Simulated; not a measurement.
# Rh wire along [110], 4 atoms a period: bands by functional and under strain

What gap, if any, does the Rh wire along [110], 4 atoms a period have, and how does it change with the functional and under strain?

Program: an electronic-structure code. Level of theory: DFT PBE, plane waves, PAW; relaxation of a wire's period, in the first sound run; inputs show where later runs differ. Results are calculated unless marked as measured.

## 1. Set-up

The cell holds 4 atoms: 4 Rh. Cell: a = 10.630 Å, b = 9.508 Å, c = 2.708 Å, α = 90.0°, β = 90.0°, γ = 90.0°. Vacuum lies along a and b. The structure's axis is c.

## 2. Relaxation of atoms and period

Band widths follow the bond lengths, so the wire is relaxed first. The atoms and the third cell vector are free; the box across stays fixed as vacuum. Moments are seeded so that a magnetic state can form if it lies lower. A Fermi-Dirac smearing is set since the result may be a metal. The pressure printed is a third of the stress's trace over the whole box, vacuum included; only the stress along the axis is relaxed.

File input.yaml:

```yaml
crystal:
  lattice:
    - [10.63, 0.0, 0.0]
    - [0.0, 9.508, 0.0]
    - [0.0, 0.0, 2.7082189719]
  atoms:
    - { symbol: Rh, position: [0.319849483, 0.500011515, 0.0], spin: 0.8 }
    - { symbol: Rh, position: [0.680150517, 0.500011515, 0.0], spin: 0.8 }
    - { symbol: Rh, position: [0.5, 0.357593605, 0.5], spin: 0.8 }
    - { symbol: Rh, position: [0.5, 0.642429425, 0.5], spin: 0.8 }
magnetization:
  spin_polarized: true
kpoints:
  mp_grid: { grid: [1, 1, 30] }
scf:
  occupations: { method: fermi_dirac, width: 0.05 }
hamiltonian:
  xc: pbe
relax:
  cell: { fix: [a, b, alpha, beta, gamma] }
  max_steps: 60
```

Command:

```sh
$ dft run input.yaml --threads 8 --pin off --max-ram 16384MiB --backend cpu --events-out ev --progress --plain --runs-dir out
```

Numbers of over 12 decimals in the logs are rounded to 6 here.

Log:

```text
Engine: dft, x86_64-unknown-linux-gnu
Pseudopotentials: kind: paw
Pseudopotential: Rh, paw, valence charge 17, recommended cutoff 420 eV (normal), Rh.paw
Functional definition: PBE
  parameter kappa = 0.804
  parameter beta = 0.066725
  exchange = pbe_x(kappa = kappa, mu = beta*pi^2/3)
  correlation = pbe_c(beta = beta)
Crystal: 4 atoms, lattice volume = 273.720 Å³
Basis set: ecut = 420 eV, 5381 PW (Γ), exchange–correlation on 144×128×40 points (8 copies of the dense FFT grid, shifted against one another)
Bands: 43, of which v1, the nominal top of the filled ones, is band 34 counted from 1 (33 counted from 0)
Symmetry: 8 space group operations
Space group: Pmmm (ITA 47), of the structure as read, at distance tolerance 6.5e-5 Å
Magnetic group: BNS 47.249 (UNI 347), of the structure as read, at distance tolerance 6.5e-5 Å
k-points: 16 of 30
Non-local potential: Rh, projectors of the file, l = 0: 3, l = 1: 2, l = 2: 2, l = 3: 1
PAW form: soft (Blöchl's): semilocal exchange-correlation on the pseudo side does not see the compensation charge
PAW one-centre angular grid: Rh, 590 points (default); XC on 64 Gauss nodes
Initial density: superposition of atomic densities (neutral atoms: chi_scale 0, normalization atom)
Starting moments: Σ|m| = 3.2 μB on 4 of 4 sites
Initial wavefunctions: pseudopotential atomic-orbital guess
Functional: x = pbe(κ = 0.804, μ = 0.219515), c = pbe(β = 0.066725)
SCF iter   1: F=—  HF=-25606.464237 eV  |F-HF|=—  |Δ(HF+E_count)|=         —  Δρ=2.01e-2 (↑1.64e-2 ↓2.01e-2)  dr2=6.00e0  dr2_m=9.80e-2  M=3.056 μB ∫|m|=3.073 μB  β_m=0.30  ethr=3.10e-3  ⟨swp⟩=6.9  Hψ=5733  notcnv=0  defer=1
Mixer restart at iter 1: flushing history
preconditioner: auto → LDOS  [metal: Δε(μ)=0.006 eV  Ē_g=4.943 eV  σ=0.050 eV  W_gap=0.03  n_scr=36 (ndim 8)  ℏωp=13.5 eV  f_vac=0.626  D(μ)=10.82/eV (n_scr^D=82)]
spin=Collinear: LDOS preconditioning applied to the charge; magnetization (m = ρ↑ − ρ↓) channel mixes plain (no charge-response kernel on spin).
SCF iter   2: F=—  HF=-25604.746740 eV  |F-HF|=—  |Δ(HF+E_count)|=    1.72e0  Δρ=1.08e-2 (↑8.65e-3 ↓1.08e-2)  dr2=8.70e-1  dr2_m=6.26e-2  M=3.115 μB ∫|m|=3.146 μB  β_m=0.37  ethr=3.10e-3  ⟨swp⟩=2.1  Hψ=2466  notcnv=0  defer=34
SCF iter   3: F=—  HF=-25604.567073 eV  |F-HF|=—  |Δ(HF+E_count)|=   1.80e-1  Δρ=5.19e-3 (↑5.10e-3 ↓5.19e-3)  dr2=1.26e-1  dr2_m=2.58e-2  M=3.161 μB ∫|m|=3.221 μB  β_m=0.57  ethr=1.28e-3  ⟨swp⟩=2.0  Hψ=2373  notcnv=0  defer=33
SCF iter   4: F=—  HF=-25604.619166 eV  |F-HF|=—  |Δ(HF+E_count)|=         —  Δρ=4.36e-3 (↑4.33e-3 ↓4.36e-3)  dr2=9.63e-3  dr2_m=4.51e-2  M=3.639 μB ∫|m|=3.747 μB  β_m=0.57  ethr=1.85e-4  ⟨swp⟩=2.3  Hψ=2200  notcnv=0  defer=34
SCF iter   5: F=—  HF=-25604.623252 eV  |F-HF|=—  |Δ(HF+E_count)|=   4.09e-3  Δρ=2.98e-3 (↑2.98e-3 ↓2.91e-3)  dr2=1.93e-3  dr2_m=2.07e-2  M=3.784 μB ∫|m|=3.912 μB  β_m=0.64  ethr=1.42e-5  ⟨swp⟩=2.0  Hψ=2182  notcnv=0  defer=34
SCF iter   6: F=—  HF=-25604.624977 eV  |F-HF|=—  |Δ(HF+E_count)|=   1.73e-3  Δρ=8.60e-4 (↑8.60e-4 ↓7.36e-4)  dr2=3.53e-4  dr2_m=1.46e-3  M=4.008 μB ∫|m|=4.161 μB  β_m=0.82  ethr=2.84e-6  ⟨swp⟩=2.5  Hψ=2739  notcnv=0  defer=34
SCF iter   7: F=—  HF=-25604.625266 eV  |F-HF|=—  |Δ(HF+E_count)|=   2.88e-4  Δρ=2.67e-4 (↑1.47e-4 ↓2.67e-4)  dr2=1.66e-4  dr2_m=7.52e-5  M=4.092 μB ∫|m|=4.251 μB  β_m=0.88  ethr=5.20e-7  ⟨swp⟩=3.2  Hψ=3286  notcnv=0  defer=34
SCF iter   8: F=—  HF=-25604.625301 eV  |F-HF|=—  |Δ(HF+E_count)|=   3.51e-5  Δρ=1.20e-4 (↑1.20e-4 ↓1.04e-4)  dr2=2.08e-5  dr2_m=2.57e-5  M=4.110 μB ∫|m|=4.269 μB  β_m=0.93  ethr=2.44e-7  ⟨swp⟩=2.2  Hψ=2222  notcnv=0  defer=34
SCF iter   9: F=—  HF=-25604.625264 eV  |F-HF|=—  |Δ(HF+E_count)|=   3.69e-5  Δρ=1.95e-5 (↑1.77e-5 ↓1.95e-5)  dr2=8.86e-7  dr2_m=3.97e-7  M=4.123 μB ∫|m|=4.283 μB  β_m=0.95  ethr=3.06e-8  ⟨swp⟩=2.3  Hψ=2452  notcnv=0  defer=34
SCF iter  10: F=—  HF=-25604.625264 eV  |F-HF|=—  |Δ(HF+E_count)|=   1.04e-7  Δρ=7.51e-6 (↑7.51e-6 ↓7.11e-6)  dr2=2.74e-7  dr2_m=3.93e-8  M=4.124 μB ∫|m|=4.284 μB  β_m=0.85  ethr=1.30e-9  ⟨swp⟩=2.7  Hψ=2741  notcnv=0  defer=34
SCF iter  11: F=-25604.625264 eV  HF=-25604.625264 eV  |F-HF|=5.41e-8  |Δ(HF+E_count)|=   5.63e-8  Δρ=2.24e-6 (↑1.92e-6 ↓2.24e-6)  dr2=6.33e-8  dr2_m=3.15e-9  M=4.124 μB ∫|m|=4.283 μB  ethr=1.47e-10  ⟨swp⟩=2.8  Hψ=5211  notcnv=0
SCF 1 converged in 11 iterations: F = -25604.625264 eV  dr2 = 6.33e-8
  greatest PAW one-centre occupation: 1.000 electrons in one spin orbital (limit 2), on the Rh atom at site 3 (counted from 0), in its partial waves of l = 0
relax step   1: F+E_penalty+E_count = -25604.62526370 eV  Δ(F+E_penalty+E_count) = +0.000e0 eV  max|allowed force component| = 1.646e0 eV/Å  Δτ_max = 0.0000 Å  P = -3.359 GPa  Ω = 273.720 Å³  fix = [a, b, alpha, beta, gamma]  reactions: a -3.041, b -2.628 GPa  (11 SCF iters, dr2 threshold 1.00e-7 eV, accepted)
Crystal: 4 atoms, lattice volume = 260.339 Å³
Basis set: ecut = 420 eV, 5121 PW (Γ), exchange–correlation on 144×128×40 points (8 copies of the dense FFT grid, shifted against one another)
Initial density: handed on by an earlier stage of this run
Starting moments: Σ|m| = 3.2 μB on 4 of 4 sites; this step starts from the density that it was given
Initial wavefunctions: those handed on with the density
iter 1 solved again at ethr=6.57e-4 eV; its pass at ethr=3.10e-3 eV (dr2=4.47e-1 eV) is discarded
SCF iter   1: F=—  HF=-25604.869934 eV  |F-HF|=—  |Δ(HF+E_count)|=         —  Δρ=2.37e-2 (↑2.37e-2 ↓1.85e-2)  dr2=4.47e-1  dr2_m=8.28e-1  M=1.831 μB ∫|m|=1.980 μB  β_m=0.30  ethr=6.57e-4  ⟨swp⟩=1.2  Hψ=7043  notcnv=0
preconditioner: auto → LDOS  [metal: Δε(μ)=0.011 eV  Ē_g=5.575 eV  σ=0.050 eV  W_gap=0.05  n_scr=36 (ndim 8)  ℏωp=13.8 eV  f_vac=0.666  D(μ)=11.44/eV (n_scr^D=98)]
spin=Collinear: LDOS preconditioning applied to the charge; magnetization (m = ρ↑ − ρ↓) channel mixes plain (no charge-response kernel on spin).
SCF iter   2: F=—  HF=-25604.709884 eV  |F-HF|=—  |Δ(HF+E_count)|=   1.60e-1  Δρ=1.66e-2 (↑1.66e-2 ↓1.38e-2)  dr2=1.95e-1  dr2_m=4.40e-1  M=1.764 μB ∫|m|=1.891 μB  β_m=0.65  ethr=6.57e-4  ⟨swp⟩=2.0  Hψ=1700  notcnv=0
SCF iter   3: F=—  HF=-25604.646756 eV  |F-HF|=—  |Δ(HF+E_count)|=   6.31e-2  Δρ=2.86e-3 (↑2.86e-3 ↓2.58e-3)  dr2=1.08e-2  dr2_m=1.44e-2  M=1.409 μB ∫|m|=1.470 μB  β_m=0.71  ethr=2.86e-4  ⟨swp⟩=3.3  Hψ=2657  notcnv=0
SCF iter   4: F=—  HF=-25604.651446 eV  |F-HF|=—  |Δ(HF+E_count)|=   4.69e-3  Δρ=8.94e-4 (↑8.94e-4 ↓8.79e-4)  dr2=6.37e-3  dr2_m=1.14e-3  M=1.296 μB ∫|m|=1.338 μB  β_m=0.69  ethr=1.59e-5  ⟨swp⟩=2.9  Hψ=3217  notcnv=0  defer=35
[...]
SCF iter  10: F=-25605.032382 eV  HF=-25605.032382 eV  |F-HF|=1.67e-8  |Δ(HF+E_count)|=   2.32e-8  Δρ=2.12e-6 (↑1.73e-6 ↓2.12e-6)  dr2=2.91e-8  dr2_m=2.06e-9  M=1.842 μB ∫|m|=1.925 μB  ethr=5.46e-10  ⟨swp⟩=2.3  Hψ=4571  notcnv=0
SCF 3 converged in 10 iterations: F = -25605.032382 eV  dr2 = 2.91e-8
relax step   3: F+E_penalty+E_count = -25605.03238236 eV  Δ(F+E_penalty+E_count) = -3.803e-1 eV  max|allowed force component| = 4.695e-1 eV/Å  Δτ_max = 0.1223 Å  P = -1.170 GPa  Ω = 264.160 Å³  energy of the carried Pulay correction = +1.174e-3 eV  fix = [a, b, alpha, beta, gamma]  reactions: a -0.996, b -0.735 GPa  (10 SCF iters, dr2 threshold 4.00e-7 eV, accepted)
[...]
relax step   4: F+E_penalty+E_count = -25605.06731077 eV  Δ(F+E_penalty+E_count) = -3.493e-2 eV  max|allowed force component| = 1.015e-1 eV/Å  Δτ_max = 0.0252 Å  P = +0.135 GPa  Ω = 260.519 Å³  energy of the carried Pulay correction = +1.632e-3 eV  fix = [a, b, alpha, beta, gamma]  reactions: a +0.226, b +0.063 GPa  (8 SCF iters, dr2 threshold 4.00e-7 eV, accepted)
[...]
relax step   5: F+E_penalty+E_count = -25605.06836182 eV  Δ(F+E_penalty+E_count) = -1.051e-3 eV  max|allowed force component| = 7.476e-3 eV/Å  Δτ_max = 0.0114 Å  P = -0.018 GPa  Ω = 260.526 Å³  energy of the carried Pulay correction = +1.631e-3 eV  fix = [a, b, alpha, beta, gamma]  reactions: a -0.007, b -0.004 GPa  (7 SCF iters, dr2 threshold 4.00e-7 eV, accepted)
Basis set: ecut = 420 eV, 5121 PW (Γ), exchange–correlation on 144×128×36 points (8 copies of the dense FFT grid, shifted against one another)
Initial wavefunctions: pseudopotential atomic-orbital guess (no wavefunctions were taken with the density)
iter 1 solved again at ethr=3.60e-6 eV; its pass at ethr=3.10e-3 eV (dr2=2.45e-3 eV) is discarded
SCF iter   1: F=—  HF=-25605.065625 eV  |F-HF|=—  |Δ(HF+E_count)|=         —  Δρ=6.45e-5 (↑6.45e-5 ↓5.72e-5)  dr2=1.14e-5  dr2_m=1.81e-7  M=1.571 μB ∫|m|=1.638 μB  β_m=0.65  ethr=3.60e-6  ⟨swp⟩=3.1  Hψ=9185  notcnv=0
eigensolver tolerance schedule: the retry pair's looser diagonalisation over-reported the residual by 213.26 of it (diagonalisation noise at 0.33 of the residual, at the tolerance the schedule requests for it); recorded, not acted on — ethr = c·dr2/N_el stays at c = 1.0e-1
preconditioner: auto → LDOS  [metal: Δε(μ)=0.007 eV  Ē_g=5.173 eV  σ=0.050 eV  W_gap=0.03  n_scr=20 (ndim 8)  ℏωp=13.8 eV  f_vac=0.652  D(μ)=9.51/eV (n_scr^D=60)]
spin=Collinear: LDOS preconditioning applied to the charge; magnetization (m = ρ↑ − ρ↓) channel mixes plain (no charge-response kernel on spin).
SCF iter   2: F=—  HF=-25605.065984 eV  |F-HF|=—  |Δ(HF+E_count)|=   3.59e-4  Δρ=2.00e-5 (↑2.00e-5 ↓1.73e-5)  dr2=7.89e-7  dr2_m=1.23e-7  M=1.571 μB ∫|m|=1.638 μB  β_m=0.49  ethr=1.68e-8  ⟨swp⟩=2.2  Hψ=2497  notcnv=0
SCF iter   3: F=—  HF=-25605.065985 eV  |F-HF|=—  |Δ(HF+E_count)|=   7.11e-7  Δρ=1.05e-5 (↑1.05e-5 ↓1.02e-5)  dr2=1.88e-7  dr2_m=6.98e-8  M=1.570 μB ∫|m|=1.637 μB  β_m=0.63  ethr=1.16e-9  ⟨swp⟩=2.0  Hψ=2017  notcnv=0
SCF iter   4: F=—  HF=-25605.065985 eV  |F-HF|=—  |Δ(HF+E_count)|=   2.86e-7  Δρ=4.83e-6 (↑4.83e-6 ↓2.90e-6)  dr2=5.86e-8  dr2_m=2.67e-8  M=1.570 μB ∫|m|=1.637 μB  β_m=0.67  ethr=2.76e-10  ⟨swp⟩=2.5  Hψ=2441  notcnv=0
SCF iter   5: F=—  HF=-25605.065985 eV  |F-HF|=—  |Δ(HF+E_count)|=   1.99e-9  Δρ=2.29e-6 (↑2.29e-6 ↓1.84e-6)  dr2=1.61e-8  dr2_m=7.72e-9  M=1.570 μB ∫|m|=1.637 μB  β_m=0.69  ethr=8.61e-11  ⟨swp⟩=2.9  Hψ=2634  notcnv=0
SCF iter   6: F=—  HF=-25605.065985 eV  |F-HF|=—  |Δ(HF+E_count)|=   1.92e-9  Δρ=8.33e-7 (↑8.33e-7 ↓7.95e-7)  dr2=5.33e-10  dr2_m=1.27e-9  M=1.570 μB ∫|m|=1.637 μB  β_m=0.78  ethr=2.36e-11  ⟨swp⟩=2.0  Hψ=1962  notcnv=0
SCF iter   7: F=—  HF=-25605.065985 eV  |F-HF|=—  |Δ(HF+E_count)|=   1.51e-9  Δρ=2.45e-7 (↑2.45e-7 ↓1.96e-7)  dr2=1.50e-10  dr2_m=7.76e-11  M=1.570 μB ∫|m|=1.637 μB  β_m=0.89  ethr=1.00e-12  ⟨swp⟩=2.7  Hψ=2707  notcnv=0
SCF iter   8: F=—  HF=-25605.065985 eV  |F-HF|=—  |Δ(HF+E_count)|=  7.28e-11  Δρ=5.87e-8 (↑5.87e-8 ↓3.55e-8)  dr2=9.06e-12  dr2_m=2.37e-12  M=1.570 μB ∫|m|=1.637 μB  β_m=0.94  ethr=1.00e-12  ⟨swp⟩=2.3  Hψ=1789  notcnv=0
SCF iter   9: F=-25605.065985 eV  HF=-25605.065985 eV  |F-HF|=3.27e-11  |Δ(HF+E_count)|=  2.18e-11  Δρ=2.35e-8 (↑2.35e-8 ↓1.81e-8)  dr2=4.51e-12  dr2_m=2.98e-13  M=1.570 μB ∫|m|=1.637 μB  ethr=1.00e-12  ⟨swp⟩=3.4  Hψ=4644  notcnv=0
SCF 6 converged in 9 iterations: F = -25605.065985 eV  dr2 = 4.51e-12
relax step   6: F+E_penalty+E_count = -25605.06598489 eV  Δ(F+E_penalty+E_count) = +2.377e-3 eV  max|allowed force component| = 7.486e-3 eV/Å  Δτ_max = 0.0000 Å  P = -0.010 GPa  Ω = 260.526 Å³  fix = [a, b, alpha, beta, gamma]  reactions: a -0.001, b -0.002 GPa  stress off target by 2.76e-2 GPa on what of the cell is left free  SCF on the basis re-selected at this cell (its energy is not comparable with the rows above)  (9 SCF iters)
basis re-selected at this cell: Δ(F+E_penalty+E_count) = +2.377e-3 eV, ΔP = +0.007 GPa vs the last step (what re-selecting the basis moved, of the pressure what is left beyond the Pulay correction that the steps carried, after the strain that the cell walked since its last selection, with what the two solves' SCF thresholds leave and, on support functions, any second-order correction that the steps lacked; it is no measure of the basis error at this ecutwfc). The dense FFT grid was sized anew with the basis: this SCF ran on 72×64×18 points, the steps before it on 72×64×20, so part of this shift can come from that change (see relax.cell in the input reference). [rest of the remark cut]
SCF converged after 9 iterations
Magnetization: 1.5699 μB (34.7849 up, 33.2151 down)
Absolute magnetization: 1.6358 μB (∫|ρ↑−ρ↓|, with the PAW one-centre terms)
Spin contamination: 0.0143 ħ² per cell (⟨S²⟩ above its minimum at these occupations)
Per-site moments (μB) at R_I (Å): [(0.273662, 1.063291), (0.273662, 1.063291), (0.442350, 1.051157), (0.442350, 1.051157)]
Free energy (F): -25605.065985 eV
Harris-Foulkes:  -25605.065985 eV  (|F-HF|=3.27e-11)
Internal energy: -25604.987447 eV  (E = F + TS)
E sigma→0 (E₀):  -25605.026716 eV
Entropy (-TS):   -0.078538 eV (-19.634 meV/atom)
Fermi energy:    1.091026 eV
--- Per-component energies (eV) ---
  E_band       = -1746.219051
  E_kinetic    = 2289.936619
  E_local      = -31260.631307  (includes V_loc(G=0)·N_el)
  E_nonlocal   = 1431.114741
  E_hartree    = 13994.313738
  E_xc         = -879.670056
  E_vxc        = -1103.031261  (∫ρ·V_xc dr)
  E_paw        = -14352.691858  (= ΣΔE_a)
  E_vpaw       = -1092.238993  (= ΣTr[D̂ρ^β])
  E_aug_tail   = 0.003532  (compensation charges beyond the density's cutoff)
  E_ewald      = 3172.637145
  E_smearing   = -0.078538  (= −TS)
  E_closure    = -0.000000  (closes the sum)
  Σ components = -25605.065985   (vs F -25605.065985, Δ=0.00e0)
--- Forces (eV/Å), atoms counted from 1 ---
  atom   1  Rh    -0.00014679    -0.00000000    -0.00000000
  atom   2  Rh     0.00014679    -0.00000000     0.00000000
  atom   3  Rh     0.00000000     0.00748554    -0.00000000
  atom   4  Rh     0.00000000    -0.00748554     0.00000000
  max |Σ_I F_I| component: 8.67e-19 eV/Å
--- Stress (GPa, compression-positive) ---
       -0.001129       0.000000      -0.000000
        0.000000      -0.002051       0.000000
       -0.000000       0.000000      -0.027616
  P = ⅓ Tr σ = -0.0103 GPa (-0.103 kbar)
--- Relaxed structure (5 steps of the walk, 5 accepted, 1 SCFs on fresh bases) ---
  F+E_penalty+E_count = -25605.06598489 eV   max|allowed force component| = 7.486e-3 eV/Å   (the final SCF, on the basis selected at the relaxed cell)
  cell:  # Å, volume = 260.5257 Å³
    - [10.63, 0, 0]
    - [0, 9.508, 0]
    - [0, 0, 2.577674]
  atoms:
    - { symbol: Rh, position: [0.325128, 0.500012, 0] }
    - { symbol: Rh, position: [0.674872, 0.500012, 0] }
    - { symbol: Rh, position: [0.5, 0.366005, 0.500000] }
    - { symbol: Rh, position: [0.5, 0.634018, 0.500000] }
```

Run time: 17 s. Hardware: 8 threads of Intel Xeon Platinum 8488C (Sapphire Rapids), shared host; peak memory 1 GiB.

Step by step:

| step | energy less that of the first step (eV) | largest force component (eV/Å) | pressure (GPa) | volume (Å³) |
| --- | --- | --- | --- | --- |
| 1 | 0.0000 | 1.6456 | -3.36 | 273.72 |
| 2 | -0.0268 | 2.5806 | 4.15 | 260.34 |
| 3 | -0.4071 | 0.4695 | -1.17 | 264.16 |
| 4 | -0.4420 | 0.1015 | 0.13 | 260.52 |
| 5 | -0.4431 | 0.0075 | -0.02 | 260.53 |
| 6* | -0.4407 | 0.0075 | -0.01 | 260.53 |

Relaxation steps marked * repeat the geometry before them on a plane-wave basis chosen anew for their cell, so energy and pressure can jump there.

The run keeps the 8 symmetry operations that it works with, so distortions that break them were not tested.

| cell as run | before | after | change |
| --- | --- | --- | --- |
| c (Å) | 2.708 | 2.578 | -4.8 % |

The atoms that moved most (Å, along periodic axes as changes of fractional coordinates times the final cell, across vacuum about the mean position):

| atom | dx | dy | dz | length |
| --- | --- | --- | --- | --- |
| Rh3 | 0.000 | 0.080 | 0.000 | 0.080 |
| Rh4 | 0.000 | -0.080 | 0.000 | 0.080 |
| Rh2 | -0.056 | 0.000 | 0.000 | 0.056 |
| Rh1 | 0.056 | 0.000 | 0.000 | 0.056 |

Final coordinates:

```xyz
4
Lattice="10.6300 0.0000 0.0000 0.0000 9.5080 0.0000 0.0000 0.0000 2.5777" Properties=species:S:1:pos:R:3
Rh    3.4561    4.7541    0.0000
Rh    7.1739    4.7541    0.0000
Rh    5.3150    3.4800    1.2888
Rh    5.3150    6.0282    1.2888
```

This step gave:

* energy at zero smearing: -25605.0267 eV
* total moment: 1.570 μB
* absolute moment: 1.636 μB
* cell length along the wire: 2.578 Å

Site moment by atom:

| atom | site moment (μB) |
| --- | --- |
| Rh1 | 0.274 |
| Rh2 | 0.274 |
| Rh3 | 0.442 |
| Rh4 | 0.442 |

The cell's length comes to 2.578 Å with an absolute moment of 1.64 μB a cell.

[end of part 1 of 4]

[Logs are printed without paths, hosts, clocks, repeated set-up lines and the standing remarks that a program may print on its own settings, such as how far it seeks lower states.]

[Hosts, paths, dates, database ids (printed as entryN), source tags and the programs' standing remarks are cut or masked in the printed files.]
